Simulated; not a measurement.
# Tunnelling along [100] in hypothetical Sr₂IBrF₂: how the largest decay constant follows the gap from LDA to r²SCAN

## Problem

An insulating film passes a tunnelling current that falls exponentially with its thickness, at a rate set by the evanescent states in the gap. Semilocal density functionals give gaps that are too small, so a decay constant computed with one of them has to be carried to a larger gap before it is used for a barrier. The rule for doing so can be tested by changing the functional while the atoms stay in place.

The test substance is Sr₂IBrF₂ in space group P4mm, a hypothetical compound obtained by putting Sr for Ba in the Ba₂IBrF₂ structure. It has been relaxed, but its stability is not established. Electrons tunnel along the normal of (100) with zero parallel momentum. The polar axis [001] lies in the plane of such a film, so the polarity of the crystal does not tilt the barrier.

| quantity | symbol | value | unit | origin |
| --- | --- | --- | --- | --- |
| gap before | $E_{g,1}$ | 4.338 | eV | computed [1] |
| largest decay constant before (vertex of the loop) | $\kappa_1$ | 0.2735 | 1/Å | computed [1] |
| gap after | $E_{g,2}$ | 5.068 | eV | computed [2] |
| film thickness | $d$ | 10 | Å | chosen condition |
| computed largest decay constant after | $\kappa_2$ | 0.3081 | 1/Å | computed [2] |

[1] Computed: unnamed code, LDA DFT, plane waves, PAW files; complex bands by layer matching along the plane's normal.

[2] Computed: unnamed code, r2SCAN DFT, plane waves, PAW files; complex bands by layer matching along the plane's normal.

Constants: $\hbar^2/2m_0$ = 3.81 eV Å².

(a) Derive the largest decay constant of the loop that joins two coupled bands, and find how it scales with the gap if the coupling stays fixed and if the edge mass stays fixed.

(b) Find the coupling and the edge mass that the LDA loop implies.

(c) Predict the r²SCAN decay constant in both limits, and the factor by which the transmission of the film changes.

(d) Find the power of the gap that the two computed loops follow, and say what it means for the bands.

## Two coupled bands and their evanescent loop

Let $u_c$ and $u_v$ be the edge states at $k=0$, with energies $E_c$ and $E_v$ and gap $E_g=E_c-E_v$. The first approximation is to keep only these two states:

$$\psi=e^{ikx}(a\,u_c+b\,u_v).$$

This is inserted into the Schrödinger equation with the Hamiltonian $p^2/2m_0+V$ and projected on each edge state. The edge states can be chosen real, so the diagonal momentum elements vanish. With $P$ the magnitude of the element between them, the determinant gives

$$\left(E-\frac{\hbar^2k^2}{2m_0}-E_c\right)\left(E-\frac{\hbar^2k^2}{2m_0}-E_v\right)=\left(\frac{\hbar Pk}{m_0}\right)^2\equiv(Ak)^2 .$$

The second approximation drops the free-electron term $\hbar^2k^2/2m_0$. In the gap $k=i\kappa$, and

$$\kappa^2=\frac{(E_c-E)(E-E_v)}{A^2}.$$

The derivative of the numerator, $E_c+E_v-2E$, vanishes at mid-gap, where both factors equal $E_g/2$. Hence

$$\kappa_{\max}=\frac{E_g}{2A}.$$

Within the two-band model the dropped term does not alter this height. For $k=i\kappa$ it replaces $E$ by $E+\hbar^2\kappa^2/2m_0$ in both factors, which lowers the energy of the vertex but leaves the largest $\kappa$ as it was.

Near the conduction edge $E-E_v\approx E_g$, so $E-E_c\approx A^2k^2/E_g$. Setting this equal to $\hbar^2k^2/2m$ gives the edge mass, and eliminating $A$ gives Franz's form:

$$m=\frac{\hbar^2E_g}{2A^2},\qquad \kappa_{\max}=\frac{1}{\hbar}\sqrt{\frac{mE_g}{2}} .$$

If $A$ stays fixed, the mass grows with the gap and $\kappa_{\max}\propto E_g$. If $m$ stays fixed, $\kappa_{\max}\propto\sqrt{E_g}$.

## Coupling and mass from the LDA loop

The vertex formula, solved for the coupling, gives

$$A=\frac{E_{g,1}}{2\kappa_1}=\frac{4.338\ \text{eV}}{2\times0.2735\ \text{Å}^{-1}}=7.93\ \text{eV Å}.$$

Franz's form, solved for the mass, gives

$$\frac{m}{m_0}=\frac{4(\hbar^2/2m_0)\,\kappa_1^2}{E_{g,1}}=\frac{4\times3.81\ \text{eV Å}^2\times(0.2735\ \text{Å}^{-1})^2}{4.338\ \text{eV}}=0.263 .$$

## The decay constant at the larger gap

The gaps stand in the ratio

$$r=\frac{E_{g,2}}{E_{g,1}}=\frac{5.068\ \text{eV}}{4.338\ \text{eV}}=1.168 .$$

With fixed coupling,

$$\kappa_2^{(A)}=\kappa_1r=0.2735\ \text{Å}^{-1}\times1.168=0.3194\ \text{Å}^{-1}.$$

With fixed mass,

$$\kappa_2^{(m)}=\kappa_1\sqrt r=0.2735\ \text{Å}^{-1}\times\sqrt{1.168}=0.2956\ \text{Å}^{-1}.$$

## Transmission of the film

In a film with a flat barrier the amplitude falls by $\exp(-\int_0^d\kappa\,dx)=e^{-\kappa d}$, and the transmission by the square of this. If the matching factors at the two faces are taken as unchanged, the transmission at the vertex changes by

$$f=e^{-2(\kappa_2-\kappa_1)d}.$$

For fixed coupling,

$$f^{(A)}=\exp[-2\times(0.3194-0.2735)\ \text{Å}^{-1}\times10\ \text{Å}]=0.399,$$

and for fixed mass,

$$f^{(m)}=\exp[-2\times(0.2956-0.2735)\ \text{Å}^{-1}\times10\ \text{Å}]=0.643 .$$

## The power of the gap

Writing $\kappa\propto E_g^{\,n}$ for the two computed loops gives

$$n=\frac{\ln(\kappa_2/\kappa_1)}{\ln r}=\frac{\ln(0.3081/0.2735)}{\ln1.168}=0.77 .$$

The meaning of this power follows from the two vertex formulas, solved for the coupling and the mass of each loop:

$$A=\frac{E_g}{2\kappa}\propto E_g^{\,1-n},\qquad m\propto\frac{\kappa^2}{E_g}\propto E_g^{\,2n-1}.$$

For $n=1$ the coupling stays fixed, and for $n=½$ the mass does. With the power found here neither stays: from LDA to r²SCAN the implied coupling grows by about 4 % and the implied mass by about 9 %, while the gap grows by about 17 %. The mass that describes the loop as a whole grows as the gap opens, but less than in proportion to it.

## How well the two limits hold

| quantity | by hand | reference | unit | hand value less reference |
| --- | --- | --- | --- | --- |
| largest decay constant after, fixed coupling | 0.3194 | 0.3081 (a) | 1/Å | +0.011 (+3.7 %) |
| largest decay constant after, fixed mass | 0.2956 | 0.3081 (a) | 1/Å | −0.013 (−4.1 %) |
| change of the transmission, fixed coupling | 0.399 | 0.501 (a) | – | −0.102 (−20 %) |

(a) Full calculation, as in [2].

The computed decay constant rises from 0.2735 to 0.3081 Å⁻¹, and the transmission of the 10 Å film falls to about half. Fixed coupling makes the decay too strong and fixed mass makes it too weak, by nearly equal amounts. The reference for the transmission is the same exponential with the two computed decay constants, so it tests the scaling of $\kappa$ and not the exponential law. The factor $2d$ in the exponent turns a miss of 3.7 % in $\kappa$ into one of 20 % in the transmission change, and for a film twice as thick each factor $f$ is squared.

The full calculation shows where the mass follows the gap and where it does not: along [100] the valence-edge mass grows by roughly a tenth, while the conduction-edge mass hardly changes. This agrees with a decay constant that lags behind the gap, yet rises faster than its square root. The computed edges are also heavier, at about a third of the free-electron mass, than the mass drawn from the vertex. The latter is an effective parameter of the two-band loop and should not be used as the true edge mass.

For this compound the two limits are therefore useful as a bracket, which widens as the gap is carried further. The bracket applies to the vertex only. At a small fixed depth below the conduction edge, $\kappa$ depends mainly on the mass of that edge and can follow the gap differently. Both loops are also without spin–orbit coupling, which matters for an element as heavy as iodine, so the absolute decay constants should be used with care.

Measured cost of this study's runs, whether or not they are used above (Sr2IBrF2, 6 atoms), all on 2 threads of Intel Xeon Platinum 8259CL at 2.50GHz (Skylake/Cascade Lake), shared host:

| run | level | k-mesh | cutoff | wall time |
| --- | --- | --- | --- | --- |
| cell relaxation | LDA | 6×6×4 | 420 eV | 58 s |
| SCF and bands | LDA | 6×6×4 | 420 eV | 25 s |
| SCF and transmission | LDA | 6×4×6 | 420 eV | 75 s |
| SCF and bands | r2SCAN | 6×6×4 | 500 eV | 46 s |
| SCF and transmission | r2SCAN | 6×4×6 | 500 eV | 1.9 min |
